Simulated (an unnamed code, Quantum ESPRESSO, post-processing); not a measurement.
# 2H-MoSSe, 1 layer: response to a perpendicular field, part 2 of 2

Aim: how 2H-MoSSe, 1 layer screens a field along its normal, and what the field does to its bands.

Quantum ESPRESSO 7.5; plane-wave DFT, LDA, GBRV ultrasoft pseudopotentials; geometry and cross-check by the unnamed code with PAW datasets.

So far. Step 13 (Bands along a path: field -0.2 V/Å): Along this path the valence top lies at Γ and the conduction bottom at K. The valence levels at Γ and K lie only 0.00 eV apart, so strain, functional or spin-orbit coupling can change their order; in real monolayers of this family spin-orbit coupling lifts K. Step 14 (Valence density): The density integrates to 26.000 electrons, as the 26 of the input ask.

**17. Polarisability from the dipole between 0 and 0.1 V/A (continued)**

Table of change of the potential energy, second field less first by z:

z (Å), change of the potential energy, second field less first (eV) and a bar from the least value:
```
        0     -0.369 #######
        1     -0.645 
        2     -0.545 ##
        3     -0.445 #####
        4     -0.345 #######
        5     -0.245 #########
        6     -0.147 ############
        7     -0.059 ##############
        8     -0.013 ###############
        9     -0.004 ###############
       10     -0.001 ###############
       11      0.004 ###############
       12      0.010 ################
       13      0.043 ################
       14      0.124 ##################
       15      0.222 #####################
       16      0.321 #######################
       17      0.421 #########################
       18      0.521 ############################
       19      0.621 ##############################
       20      0.318 #######################
```

**18. Dipole against field**

The dipole along the normal, dipole moment by applied field:

```tsv
applied field (V/Å)	dipole along the normal, dipole moment (e·Å)
-0.200	-0.0904
0.000	-0.0363
0.100	-0.00929
0.200	0.0178
```

**19. The same in the unnamed code: field 0.1 V/Å**

As a check, the same structure is run in the unnamed code.

Level of this step: plane-wave DFT, PBE, unnamed-code PAW (unnamed code).

input.yaml

```yaml
crystal:
  lattice:
    - [3.2513147286, 0.0, 0.0]
    - [-1.6256573643, 2.8157211506, 0.0]
    - [0.0, 0.0, 20.3930713782]
  atoms:
    - { symbol: Se, position: [0.3333333333, 0.6666666667, 0.4211493168] }
    - { symbol: Mo, position: [0.0, 0.0, 0.5047010465] }
    - { symbol: S, position: [0.3333333333, 0.6666666667, 0.5796362932] }
kpoints:
  mp_grid: { grid: [12, 12, 1] }
hamiltonian:
  xc: pbe
scf:
  occupations: { method: fermi_dirac, width: 0.054 }
  convergence: { dr2_threshold: 1.0e-09 }
efield:
  axis: 3
  dipole_correction: true
  ramp_position: 0.97
  ramp_width: 0.04
  amplitude: 0.1
output:
  write_potential: true
  write_density: true
  volumetric_format: npy
```

Command:

```console
$ dft run input.yaml --threads 4 --pin off --max-ram 8192MiB --backend cpu --events-out ev --progress --plain --runs-dir out
```

Elapsed: 2.7 s, on 4 threads of Arm Neoverse V2, shared host; peak memory 0.45 GiB; 9.7 s of CPU time.

Read from the output:

| Property | Result |
| --- | --- |
| free energy | -11329.4919 eV |
| Fermi energy | 0.3189 eV |
| gap by band count | 1.547 eV |
| dipole along the normal | -0.01150 e·Å |

At 0.1 V/Å the unnamed code's dipole is -0.0115 e Å against -0.0093 from pw.x, under another functional.

**20. Cross-check with the unnamed code: field -0.1 V/Å**

input.yaml, as its differences from the input of step 19:

```diff
@@ -21,3 +21,3 @@
   ramp_width: 0.04
-  amplitude: 0.1
+  amplitude: -0.1
 output:
```

The job ended after 2.8 s (4 threads; peak memory 0.45 GiB).

Numbers from this step:

```
free energy             : -11329.4996 eV
Fermi energy            : 0.2947 eV
gap by band count       : 1.562 eV
dipole along the normal : -0.06546 e·Å
```

**21. Dipole against field, the unnamed code**

Dipole along the normal, dipole moment against applied field:

```tsv
applied field (V/Å)	dipole along the normal, dipole moment (e·Å)
-0.1000	-0.0655
0.0000	-0.0385
0.1000	-0.0115
```

**22. Self-consistent run, with ecutwfc = 50, ecutrho = 250 and nosym = True**

How much does a setting matter? One run is repeated with a change.

Level of this step: plane-wave DFT, LDA, GBRV ultrasoft pseudopotentials (Quantum ESPRESSO 7.5).

f1.w0.in

```
&control
  prefix = 'f1.w0'
  outdir = './out'
  pseudo_dir = './pseudo'
  calculation = 'scf'
  tprnfor = .true.
  tefield = .true.
  dipfield = .true.
/
&system
  ibrav = 0
  nat = 3
  ntyp = 3
  ecutwfc = 50
  ecutrho = 250
  occupations = 'smearing'
  smearing = 'fd'
  degauss = 0.004
  edir = 3
  emaxpos = 0.97
  eopreg = 0.04
  eamp = 0.00194469
  nosym = .true.
/
&electrons
  conv_thr = 1e-09
  mixing_beta = 0.4
  electron_maxstep = 120
  mixing_mode = 'plain'
/
ATOMIC_SPECIES
  Se  78.9710  se_lda_v1.uspp.F.UPF
  Mo  95.9500  mo_lda_v1.uspp.F.UPF
  S   32.0600  s_lda_v1.4.uspp.F.UPF
CELL_PARAMETERS angstrom
  3.25131472857759 0.00000000000000 -0.00000000000000
  -1.62565736428879 2.81572115064670 0.00000000000000
  -0.00000000000000 -0.00000000000000 20.39307137820000
ATOMIC_POSITIONS crystal
  Se  0.333333333333 0.666666666667 0.421149316812
  Mo  0.000000000000 -0.000000000000 0.504701046526
  S   0.333333333333 0.666666666667 0.579636293161
K_POINTS automatic
  12 12 1 0 0 0
```

Command:

```console
$ OMP_NUM_THREADS=1 mpirun -n 4 pw.x -nk 4 -in f1.w0.in > f1.w0.out
```

Beside the run it was changed from:

```tsv
quantity	this run	unchanged run	difference
dipole along the normal (e·Å)	-0.009306	-0.009285	-2.1e-5
free energy (eV)	-2815.722	-2815.708	-0.013
SCF iterations	12	9
```

The free energy moves by -4.4 meV an atom.

This run starts from superposed atoms, the unchanged one from a saved density, so their iteration counts don't compare.

The physical values in this table move by up to 0.22 %.

**23. A check by hand**

α = Δp/E = (-0.00929 − (-0.03629)) e Å / 0.1 V/Å = 0.2700 e Å²/V; times e/(4πε₀) = 14.40 V Å this is 3.888 Å³. With A = 9.155 Å², 4πα/A = 5.337 Å.

**24. Results**

- polarisability along the normal, a cell: 3.89 Å³
- sheet polarisability 4πα/A: 5.34 Å
- dipole without a field: -0.0363 e·Å
- Kohn-Sham ionisation potential, upper face: 6.26 eV
- gap along the path at 0 V/Å: 1.55 eV
- gap along the path at 0.2 V/Å: 1.53 eV
- gap along the path at -0.2 V/Å: 1.56 eV

What this shows: The sheet answers a field with a polarisability of 3.89 Å³ a cell, or 4πα/A = 5.34 Å (LDA, GBRV ultrasoft). In pw.x the dipole follows the field linearly over the range tried. A perfect conductor 5.34 Å thick would screen alike; the outer atoms lie 3.23 Å apart. At 0.1 V/Å the sheet takes 0.534 eV off the potential drop. At 0.2 V/Å the gap along the path goes from 1.55 to 1.53 eV. Quantum ESPRESSO and the unnamed code give 3.888 and 3.886 Å³ for the polarisability (pw.x from 0 and 0.1 V/Å, the unnamed code from ±0.1 V/Å, under PBE), which agree. The ions stay at their zero-field places, so this is the electrons' response alone. Semilocal gaps are too small, and in strong fields empty levels can belong to the vacuum. Spin-orbit coupling is left out; depending on the atoms that carry the levels of interest, it can split and shift them by tens to hundreds of meV.

[Logs are printed without paths, hosts, clocks, repeated set-up lines and the standing remarks that a program may print on its own settings, such as how far it seeks lower states.]

[Hosts, paths, dates, database ids (printed as entryN), source tags and the programs' standing remarks are cut or masked in the printed files.]

[Maps of the electrostatic potential energy from the unnamed code leave out the sawtooth potential of an applied field or a dipole correction, so their vacuum need not be flat; planar profiles and work functions include it.]
